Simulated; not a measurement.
# C2, between Au atomic chains under bias, part 2 of 2

Wanted: I(V), the voltage drop and T(E, V).

DFT PBE, plane waves, PAW; relaxation of a junction, electrodes held but for their tips (the session's first sound run).

So far. Step 2 (Relaxing the junction): The largest force component on a free atom ends at 0.003 eV/Å, under the limit of 0.07. The apex atoms end 5.09 Å apart, and their nearest bridge atoms lie at 1.91 Å (Au–C) and 1.91 Å (Au–C).

### Step 3. The sweep under bias

This step: DFT PBE, plane waves, PAW; current against voltage, self-consistent under bias.

Vacuum beyond both ends lets the two leads hold different Fermi levels, and the density is solved anew at each bias. Each lead has 16 atoms, since a wire screens slowly.

input.yaml

```yaml
crystal:
  lattice:
    - [6.0, 0.0, 0.0]
    - [0.0, 6.0, 0.0]
    - [0.0, 0.0, 97.278]
  atoms:
    - { symbol: Au, position: [0.5, 0.5, 2.0e-10] }
    - { symbol: Au, position: [0.5, 0.5, 0.0267275232] }
    - { symbol: Au, position: [0.5, 0.5, 0.0534550462] }
    - { symbol: Au, position: [0.5, 0.5, 0.0801825697] }
    - { symbol: Au, position: [0.5, 0.5, 0.1069100927] }
    - { symbol: Au, position: [0.5, 0.5, 0.1336376157] }
    - { symbol: Au, position: [0.5, 0.5, 0.1603651392] }
    - { symbol: Au, position: [0.5, 0.5, 0.1870926622] }
    - { symbol: Au, position: [0.5, 0.5, 0.2138201852] }
    - { symbol: Au, position: [0.5, 0.5, 0.2405477087] }
    - { symbol: Au, position: [0.5, 0.5, 0.2672752317] }
    - { symbol: Au, position: [0.5, 0.5, 0.2940027552] }
    - { symbol: Au, position: [0.5, 0.5, 0.3207302782] }
    - { symbol: Au, position: [0.5, 0.5, 0.3474578012] }
    - { symbol: Au, position: [0.5, 0.5, 0.3748134995] }
    - { symbol: Au, position: [0.5, 0.5, 0.4018662369] }
    - { symbol: C, position: [0.5, 0.5, 0.4215408008] }
    - { symbol: C, position: [0.5, 0.5, 0.4345417666] }
    - { symbol: Au, position: [0.5, 0.5, 0.4542163305] }
    - { symbol: Au, position: [0.5, 0.5, 0.4812690679] }
    - { symbol: Au, position: [0.5, 0.5, 0.5086247662] }
    - { symbol: Au, position: [0.5, 0.5, 0.5353522892] }
    - { symbol: Au, position: [0.5, 0.5, 0.5620798122] }
    - { symbol: Au, position: [0.5, 0.5, 0.5888073357] }
    - { symbol: Au, position: [0.5, 0.5, 0.6155348587] }
    - { symbol: Au, position: [0.5, 0.5, 0.6422623822] }
    - { symbol: Au, position: [0.5, 0.5, 0.6689899052] }
    - { symbol: Au, position: [0.5, 0.5, 0.6957174282] }
    - { symbol: Au, position: [0.5, 0.5, 0.7224449517] }
    - { symbol: Au, position: [0.5, 0.5, 0.7491724747] }
    - { symbol: Au, position: [0.5, 0.5, 0.7758999977] }
    - { symbol: Au, position: [0.5, 0.5, 0.8026275212] }
    - { symbol: Au, position: [0.5, 0.5, 0.8293550442] }
    - { symbol: Au, position: [0.5, 0.5, 0.8560825672] }
kpoints:
  mp_grid: { grid: [1, 1, 1] }
scf:
  occupations: { method: fermi_dirac, width: 0.1 }
hamiltonian:
  xc: pbe
output:
  current_voltage:
    leads: [[9, 10], [23, 24]]
    bias: [0.3, 0.6, 1.0, 1.5]
    electrode_ends: [15, 18]
    kmesh: [1, 1]
  write_potential: true
  write_density: true
  volumetric_format: npy
basis:
  ecutwfc: "340 eV"
```

Command:

```console
$ dft run input.yaml --threads 8 --pin off --max-ram 16384MiB --backend cpu --events-out ev --progress --plain --runs-dir out
```

Numbers of over 12 decimals in the logs are rounded to 6 here.

The program printed:

```text
[...]
Crystal: 34 atoms, lattice volume = 3502.008 Å³
Basis set: ecut = 340 eV, 49649 PW (Γ)
Bands: 370, of which v1, the nominal top of the filled ones, is band 308 counted from 1 (307 counted from 0)
Symmetry: 16 space group operations
[...]
k-points: 1
[...]
SCF iter   1: F=—  HF=-421232.420586 eV  |F-HF|=—  |Δ(HF+E_count)|=         —  Δρ=2.57e-3  dr2=2.40e0  ethr=1.77e-3  ⟨swp⟩=7.0  Hψ=1556  notcnv=0  defer=2
[...]
SCF iter  15: F=-421232.344375 eV  HF=-421232.344375 eV  |F-HF|=2.70e-8  |Δ(HF+E_count)|=   7.91e-8  Δρ=8.30e-7  dr2=7.67e-8  ethr=1.62e-11  ⟨swp⟩=14.0  Hψ=1358  notcnv=0
[...]
SCF 1 converged in 15 iterations: F = -421232.344375 eV  dr2 = 7.67e-8
[...]
bias +0 V, iteration  1: dr2 1.92e2 eV, mean Fermi level -2.3402 eV
bias +0 V, iteration  2: dr2 3.92e0 eV, mean Fermi level -2.3763 eV
bias +0 V, iteration  3: dr2 2.38e0 eV, mean Fermi level -2.3857 eV
bias +0 V, iteration  4: dr2 1.00e0 eV, mean Fermi level -2.3631 eV
bias +0 V, iteration  5: dr2 4.31e-1 eV, mean Fermi level -2.3625 eV
bias +0 V, iteration  6: dr2 3.31e-1 eV, mean Fermi level -2.3652 eV
bias +0 V, iteration  7: dr2 1.33e-1 eV, mean Fermi level -2.3711 eV
bias +0 V, iteration  8: dr2 4.81e-2 eV, mean Fermi level -2.3681 eV
bias +0 V, iteration  9: dr2 5.66e-2 eV, mean Fermi level -2.3681 eV
bias +0 V, iteration 10: dr2 2.23e-2 eV, mean Fermi level -2.3664 eV
bias +0 V, iteration 11: dr2 2.49e-3 eV, mean Fermi level -2.3668 eV
bias +0 V, iteration 12: dr2 1.26e-3 eV, mean Fermi level -2.3662 eV
bias +0 V, iteration 13: dr2 1.18e-3 eV, mean Fermi level -2.3664 eV
bias +0 V, iteration 14: dr2 4.93e-4 eV, mean Fermi level -2.3662 eV
bias +0 V, iteration 15: dr2 2.38e-4 eV, mean Fermi level -2.3662 eV
bias +0 V, iteration 16: dr2 1.19e-4 eV, mean Fermi level -2.3662 eV
bias +0 V, iteration 17: dr2 1.12e-4 eV, mean Fermi level -2.3663 eV
bias +0 V, iteration 18: dr2 1.72e-5 eV, mean Fermi level -2.3662 eV
bias +0 V, iteration 19: dr2 3.60e-5 eV, mean Fermi level -2.3662 eV
bias +0 V, iteration 20: dr2 6.59e-6 eV, mean Fermi level -2.3662 eV
bias +0 V, iteration 21: dr2 1.23e-5 eV, mean Fermi level -2.3662 eV
bias +0 V, iteration 22: dr2 6.29e-6 eV, mean Fermi level -2.3662 eV
bias +0 V, iteration 23: dr2 4.12e-6 eV, mean Fermi level -2.3662 eV
bias +0 V, iteration 24: dr2 5.42e-7 eV, mean Fermi level -2.3662 eV
bias +0 V, iteration 25: dr2 5.00e-7 eV, mean Fermi level -2.3662 eV
bias +0 V, iteration 26: dr2 1.13e-7 eV, mean Fermi level -2.3662 eV
bias +0 V, iteration 27: dr2 7.20e-8 eV, mean Fermi level -2.3662 eV
bias +0.3 V, iteration  1: dr2 5.78e1 eV, mean Fermi level -2.2946 eV
bias +0.3 V, iteration  2: dr2 5.00e0 eV, mean Fermi level -2.3313 eV
bias +0.3 V, iteration  3: dr2 3.78e0 eV, mean Fermi level -2.3370 eV
bias +0.3 V, iteration  4: dr2 5.86e-1 eV, mean Fermi level -2.3447 eV
bias +0.3 V, iteration  5: dr2 5.15e-1 eV, mean Fermi level -2.3524 eV
bias +0.3 V, iteration  6: dr2 4.15e-1 eV, mean Fermi level -2.3521 eV
bias +0.3 V, iteration  7: dr2 3.21e-1 eV, mean Fermi level -2.3535 eV
bias +0.3 V, iteration  8: dr2 1.91e-1 eV, mean Fermi level -2.3519 eV
bias +0.3 V, iteration  9: dr2 2.49e-2 eV, mean Fermi level -2.3492 eV
bias +0.3 V, iteration 10: dr2 1.81e-2 eV, mean Fermi level -2.3508 eV
bias +0.3 V, iteration 11: dr2 8.94e-3 eV, mean Fermi level -2.3504 eV
bias +0.3 V, iteration 12: dr2 9.26e-3 eV, mean Fermi level -2.3497 eV
bias +0.3 V, iteration 13: dr2 9.11e-3 eV, mean Fermi level -2.3497 eV
[...]
bias +1.5 V, iteration 58: dr2 1.45e-6 eV, mean Fermi level -2.3469 eV
bias +1.5 V, iteration 59: dr2 1.65e-6 eV, mean Fermi level -2.3469 eV
bias +1.5 V, iteration 60: dr2 4.03e-6 eV, mean Fermi level -2.3469 eV
bias +1.5 V, iteration 61: dr2 5.00e-7 eV, mean Fermi level -2.3469 eV
bias +1.5 V, iteration 62: dr2 2.53e-6 eV, mean Fermi level -2.3469 eV
bias +1.5 V, iteration 63: dr2 1.14e-6 eV, mean Fermi level -2.3469 eV
bias +1.5 V, iteration 64: dr2 9.58e-7 eV, mean Fermi level -2.3469 eV
bias +1.5 V, iteration 65: dr2 1.19e-6 eV, mean Fermi level -2.3470 eV
bias +1.5 V, iteration 66: dr2 2.27e-7 eV, mean Fermi level -2.3470 eV
bias +1.5 V, iteration 67: dr2 1.42e-6 eV, mean Fermi level -2.3470 eV
bias +1.5 V, iteration 68: dr2 1.35e-7 eV, mean Fermi level -2.3470 eV
bias +1.5 V, iteration 69: dr2 8.81e-8 eV, mean Fermi level -2.3470 eV
transmission: 8 of 66 steps passed
transmission: 15 of 66 steps passed
[...]
transmission: 66 of 66 steps passed
WARN: The output density's exchange-correlation potential varies sharply where the density is thin. Do not read a vacuum level from v_tot or v_xc, or from such a field of the output density. On a cell that repeats whose density bears no net charge and no dipole along the vacuum's axis use v_es (v_loc + v_h of the components); under efield.dipole_correction with no amplitude use v_es + v_field, which holds any externa [...]
SCF converged after 15 iterations
Free energy (F): -421232.344375 eV
[...]
Internal energy: -421230.768857 eV  (E = F + TS)
E sigma→0 (E₀):  -421231.556616 eV
Entropy (-TS):   -1.575518 eV (-46.339 meV/atom)
Fermi energy:    -2.432340 eV
[...]
--- Band table (eV) ---
  k-point 0: bands = [... 304 lower, -2.5903, -2.5781, -2.5781, -2.5076, -2.5076, -2.4753, -2.4248, -2.0992, ... 58 higher]
--- Current–voltage curve ---
  leads      : [9, 10] from 0.00 to 33.80 and [23, 24] from 49.48 to 83.28 Å, reservoirs outside 21.51 and 61.77
  electrodes : end at 39.09 and 44.19 Å
  density    : 407 bands, filled at a thermal energy of 2.585e-2 eV; current at 300 K
  bias (V)   current (A)   every other point   every other energy   edges, levels   drop (V)   electrons moved   misfit (meV)   iterations
        +0      0.0000e0                   -             0.0000e0        0.0000e0     +0.000            0.00e0          267.1   27
      +0.3     8.6149e-6                   -            8.6182e-6      7.4173e-10     +0.174           9.75e-4          280.6   29
[...]
+1     2.4329e-5                   -            2.4335e-5       3.5356e-9     +0.699           8.27e-3          278.5   48
      +1.5     3.3687e-5                   -            3.3784e-5       5.1643e-9     +1.100           1.45e-2          272.3   69
  At 0 V the conductance is 1.0273e-4 S, 2.8536e14 S/m².
```

Wall time 36 min (8 threads of Arm Neoverse N1, shared host); peak memory 5.1 GiB.

In the SCF lines HF is the Harris–Foulkes energy and dr2 the Hartree energy of the density residual, in eV; the loop may stop once dr2 is under the threshold and the program's other checks hold. Hψ counts applications of the Hamiltonian.

This step gave:

```yaml
conductance_at_zero_bias: 1.326 G₀
current_at_the_highest_bias: 33.69 μA
largest_misfit_of_the_leads: 283.1 meV
```

Cell area 36.000 Å^2. The current through one cell by bias:

| bias (V) | current through one cell (μA) |
| --- | --- |
| 0.000 | 0 |
| 0.300 | 8.61 |
| 0.600 | 14.6 |
| 1.000 | 24.3 |
| 1.500 | 33.7 |

Bias 0 V. Table of transmission and channels at 0 V by energy, zero at the mean Fermi level:

| energy (eV) | transmission | channels, lower lead | channels, upper lead |
| --- | --- | --- | --- |
| -0.259 | 0.709 | 4 | 4 |
| -0.233 | 0.736 | 4 | 4 |
| -0.207 | 0.771 | 4 | 4 |
| -0.181 | 0.823 | 4 | 4 |
| -0.155 | 0.906 | 4 | 4 |
| -0.129 | 1.07 | 3 | 3 |
| -0.103 | 1.35 | 3 | 3 |
| -0.078 | 1.81 | 3 | 3 |
| -0.052 | 2.26 | 3 | 3 |
| -0.026 | 2.29 | 3 | 3 |
| 0.000 | 2.28 | 3 | 3 |
| 0.026 | 0.274 | 1 | 1 |
| 0.052 | 0.255 | 1 | 1 |
| 0.078 | 0.237 | 1 | 1 |
| 0.103 | 0.220 | 1 | 1 |
| 0.129 | 0.204 | 1 | 1 |
| 0.155 | 0.190 | 1 | 1 |
| 0.181 | 0.178 | 1 | 1 |
| 0.207 | 0.166 | 1 | 1 |
| 0.233 | 0.156 | 1 | 1 |
| 0.259 | 0.147 | 1 | 1 |

Bias 0.6 V. The transmission and channels at 0.6 V by energy, zero at the mean Fermi level:

| energy (eV) | transmission | channels, lower lead | channels, upper lead |
| --- | --- | --- | --- |
| -0.569 | 0.660 | 4 | 4 |
| -0.543 | 0.682 | 4 | 4 |
| -0.517 | 0.693 | 4 | 4 |
| -0.465 | 0.665 | 4 | 4 |
| -0.439 | 0.637 | 4 | 4 |
| -0.414 | 0.604 | 4 | 4 |
| -0.388 | 0.605 | 4 | 3 |
| -0.362 | 0.590 | 4 | 3 |
| -0.310 | 0.602 | 4 | 3 |
| -0.284 | 0.624 | 4 | 3 |
| -0.259 | 0.362 | 4 | 1 |
| -0.233 | 0.369 | 4 | 1 |
| -0.207 | 0.379 | 4 | 1 |
| -0.181 | 0.388 | 4 | 1 |
| -0.129 | 0.388 | 4 | 1 |
| -0.103 | 0.378 | 4 | 1 |
| -0.078 | 0.363 | 4 | 1 |
| -0.052 | 0.348 | 4 | 1 |
| -0.026 | 0.332 | 4 | 1 |
| 0.000 | 0.316 | 4 | 1 |
| 0.026 | 0.303 | 3 | 1 |
| 0.052 | 0.258 | 3 | 1 |
| 0.078 | 0.270 | 3 | 1 |
| 0.103 | 0.258 | 3 | 1 |
| 0.129 | 0.245 | 3 | 1 |
| 0.181 | 0.223 | 1 | 1 |
| 0.207 | 0.212 | 1 | 1 |
| 0.233 | 0.202 | 1 | 1 |
| 0.259 | 0.192 | 1 | 1 |
| 0.284 | 0.183 | 1 | 1 |
| 0.310 | 0.174 | 1 | 1 |
| 0.362 | 0.158 | 1 | 1 |
| 0.388 | 0.150 | 1 | 1 |
| 0.414 | 0.144 | 1 | 1 |
| 0.439 | 0.137 | 1 | 1 |
| 0.465 | 0.132 | 1 | 1 |
| 0.517 | 0.121 | 1 | 1 |
| 0.543 | 0.117 | 1 | 1 |
| 0.569 | 0.112 | 1 | 1 |

Bias 1.5 V. Transmission and channels at 1.5 V against energy, zero at the mean Fermi level:

| energy (eV) | transmission | channels, lower lead | channels, upper lead |
| --- | --- | --- | --- |
| -1.034 | 0.581 | 3 | 4 |
| -0.957 | 0.708 | 3 | 4 |
| -0.879 | 0.965 | 4 | 4 |
| -0.827 | 1.13 | 5 | 3 |
| -0.801 | 1.15 | 5 | 3 |
| -0.750 | 1.01 | 5 | 3 |
| -0.672 | 0.234 | 5 | 1 |
| -0.595 | 0.601 | 5 | 1 |
| -0.543 | 0.482 | 6 | 1 |
| -0.465 | 0.542 | 6 | 1 |
| -0.414 | 0.645 | 6 | 1 |
| -0.388 | 0.621 | 6 | 1 |
| -0.310 | 0.311 | 4 | 1 |
| -0.259 | 0.214 | 4 | 1 |
| -0.181 | 0.186 | 4 | 1 |
| -0.103 | 0.227 | 4 | 1 |
| -0.026 | 0.315 | 4 | 1 |
| 0.000 | 0.342 | 4 | 1 |
| 0.026 | 0.358 | 4 | 1 |
| 0.103 | 0.306 | 4 | 1 |
| 0.181 | 0.208 | 4 | 1 |
| 0.259 | 0.153 | 4 | 1 |
| 0.310 | 0.146 | 4 | 1 |
| 0.388 | 0.163 | 3 | 1 |
| 0.465 | 0.155 | 3 | 1 |
| 0.543 | 0.147 | 1 | 1 |
| 0.595 | 0.142 | 1 | 1 |
| 0.672 | 0.133 | 1 | 1 |
| 0.750 | 0.124 | 1 | 1 |
| 0.827 | 0.115 | 1 | 1 |
| 0.879 | 0.110 | 1 | 1 |
| 0.957 | 0.102 | 1 | 1 |
| 1.034 | 0.0958 | 1 | 1 |

The Hartree potential energy less that at 0 V, planar mean (0.3 V) oscillates, so the rows of the table below give means over windows of 5 Å about each position, cut where the curve ends. Its maxima inside the range that stand out by 2 % of the span (Å: eV): 4.4: 0.165, 23.5: 0.0870, 28.4: 0.0636, 33.0: 0.0712, 36.5: 0.0929, 48.9: -0.0737, 52.8: -0.0715, 58.0: -0.0895, 62.5: -0.0985. Its minima: 21.3: 0.0556, 25.8: 0.0152, 30.7: 0.0177, 34.6: 0.0569, 46.6: -0.0952, 50.8: -0.0886, 56.0: -0.0986, 60.3: -0.112, 80.1: -0.131.

Table of Hartree potential energy less that at 0 V, planar mean by z; means over each step:

| z (Å) | 0.3 V (eV) | 0.6 V (eV) | 1 V (eV) | 1.5 V (eV) |
| --- | --- | --- | --- | --- |
| -5 | 0.0706 | 0.101 | 0.185 | 0.289 |
| 0 | 0.154 | 0.268 | 0.463 | 0.707 |
| 5 | 0.164 | 0.288 | 0.498 | 0.761 |
| 10 | 0.156 | 0.270 | 0.464 | 0.725 |
| 15 | 0.142 | 0.246 | 0.418 | 0.642 |
| 20 | 0.0913 | 0.189 | 0.311 | 0.534 |
| 25 | 0.0488 | 0.187 | 0.273 | 0.430 |
| 30 | 0.0426 | 0.187 | 0.304 | 0.474 |
| 35 | 0.0721 | 0.185 | 0.271 | 0.340 |
| 40 | -1.9e-4 | 0.255 | 0.380 | 0.449 |
| 45 | -0.0725 | -0.0343 | -0.0925 | -0.210 |
| 50 | -0.0806 | -0.217 | -0.367 | -0.544 |
| 55 | -0.0890 | -0.247 | -0.410 | -0.611 |
| 60 | -0.102 | -0.261 | -0.424 | -0.625 |
| 65 | -0.110 | -0.264 | -0.427 | -0.633 |
| 70 | -0.119 | -0.277 | -0.447 | -0.662 |
| 75 | -0.126 | -0.292 | -0.470 | -0.696 |
| 80 | -0.130 | -0.300 | -0.482 | -0.715 |
| 85 | -0.0974 | -0.235 | -0.375 | -0.552 |
| 90 | -0.0151 | -0.0709 | -0.102 | -0.142 |

The electron density less that at 0 V, planar mean (0.3 V) oscillates, so the rows of the table below give means over windows of 5 Å about each position, cut where the curve ends. Its first 14 maxima inside the range that stand out by 2 % of the span (Å: e/Å³): -0.8: 7.0e-5, 12.8: 2.3e-5, 15.8: 6.7e-5, 18.4: 1.5e-4, 19.0: 2.5e-4, 20.6: 1.1e-5, 22.2: 1.1e-4, 23.5: 6.8e-4, 24.5: 2.8e-4, 26.1: 1.1e-4, 27.4: 3.3e-4, 28.7: 6.1e-4, 29.7: 1.3e-4, 31.3: 1.7e-4. Its first 14 minima: 11.5: -1.4e-5, 14.1: -3.9e-5, 17.7: -9.1e-5, 18.7: 6.8e-5, 20.3: -4.6e-4, 21.3: -4.9e-4, 22.9: -3.8e-4, 23.9: -3.2e-4, 25.5: -7.3e-4, 26.5: -7.2e-4, 28.1: -3.1e-4, 29.1: -4.2e-4, 30.7: -6.1e-4, 31.7: -5.7e-4.

Electron density less that at 0 V, planar mean against z; means over each step:

| z (Å) | 0.3 V (e/Å³) | 0.6 V (e/Å³) | 1 V (e/Å³) | 1.5 V (e/Å³) |
| --- | --- | --- | --- | --- |
| -5 | 6.7e-7 | 1.4e-6 | 3.0e-6 | 4.7e-6 |
| 0 | 2.4e-5 | 4.8e-5 | 7.9e-5 | 1.2e-4 |
| 5 | 2.4e-6 | 5.7e-6 | 1.1e-5 | 1.3e-5 |
| 10 | 6.9e-7 | 5.0e-7 | 5.1e-6 | 1.9e-5 |
| 15 | -3.0e-8 | 2.2e-6 | 3.0e-6 | -9.3e-6 |
| 20 | -1.3e-5 | -3.3e-5 | -4.2e-5 | -2.5e-5 |
| 25 | -1.1e-5 | 1.4e-5 | -3.5e-5 | -1.1e-4 |
| 30 | -6.8e-6 | 9.5e-6 | 6.5e-5 | 1.4e-4 |
| 35 | 5.6e-5 | -2.4e-5 | -5.0e-5 | -8.5e-5 |
| 40 | -1.8e-5 | 1.7e-4 | 3.3e-4 | 4.9e-4 |
| 45 | -2.3e-5 | -2.0e-4 | -3.6e-4 | -5.2e-4 |
| 50 | 3.7e-6 | 2.7e-5 | 4.6e-5 | 6.6e-5 |
| 55 | 5.8e-6 | 1.2e-5 | 1.1e-5 | 5.0e-6 |
| 60 | 2.4e-6 | 5.3e-6 | 9.5e-6 | 1.0e-5 |
| 65 | 3.8e-6 | 1.2e-5 | 1.7e-5 | 1.8e-5 |
| 70 | 1.1e-6 | 3.2e-6 | 4.1e-6 | 5.2e-6 |
| 75 | -2.1e-7 | -3.3e-7 | -6.9e-7 | -7.2e-7 |
| 80 | -4.6e-6 | -9.2e-6 | -1.5e-5 | -2.2e-5 |
| 85 | -2.4e-5 | -4.7e-5 | -7.9e-5 | -1.2e-4 |
| 90 | 3.9e-7 | -9.0e-8 | -4.0e-7 | -5.5e-7 |

By hand: at 1.5 V the window reaches from -0.75 to 0.75 eV, and the mean transmission a spin over it is 0.286. With sharp Fermi edges I = G0 × V × T̄ = 77.48 μS × 1.5 V × 0.286 = 33.3 μA, against 33.7 μA from the program at 300 K.

The zero-bias conductance is 1.33 G₀; current over voltage goes 0.371 at +0.3 V, 0.315 at +0.6 V, 0.314 at +1 V and 0.290 at +1.5 V in the same unit. The leads' misfit reaches 283 meV.

### Step 4. What came out

```
conductance at zero bias : 1.33 G₀
current at +0.3 V        : 8.61 μA
current at +0.6 V        : 14.6 μA
current at +1 V          : 24.3 μA
current at +1.5 V        : 33.7 μA
```

What this shows: The junction conducts 1.33 G₀ at zero bias and carries 33.7 μA at 1.50 V. At 1.50 V the current is 0.22 times what the zero-bias conductance would give; over all biases of the sweep that ratio lies between 0.22 and 0.28. Of the 1.50 V, 1.10 V drops at the junction and the rest at the reservoirs. The leads' misfit reaches 283 meV, above the few hundredths of an eV that the manual allows, so the currents are rough. A wire screens slowly, so the current depends on the leads' length and the box width; neither was converged here. Transport is coherent and elastic here: the atoms are frozen, so scattering by vibrations plays no part. Spin-orbit coupling is left out, which matters for the bands of heavy atoms. A cutoff under the files' recommended one was taken to save time; its effect on T(E) was not tested here.

[Logs are printed without paths, hosts, clocks, repeated set-up lines and the standing remarks that a program may print on its own settings, such as how far it seeks lower states.]

[Hosts, paths, dates, database ids (printed as entryN), source tags and the programs' standing remarks are cut or masked in the printed files.]
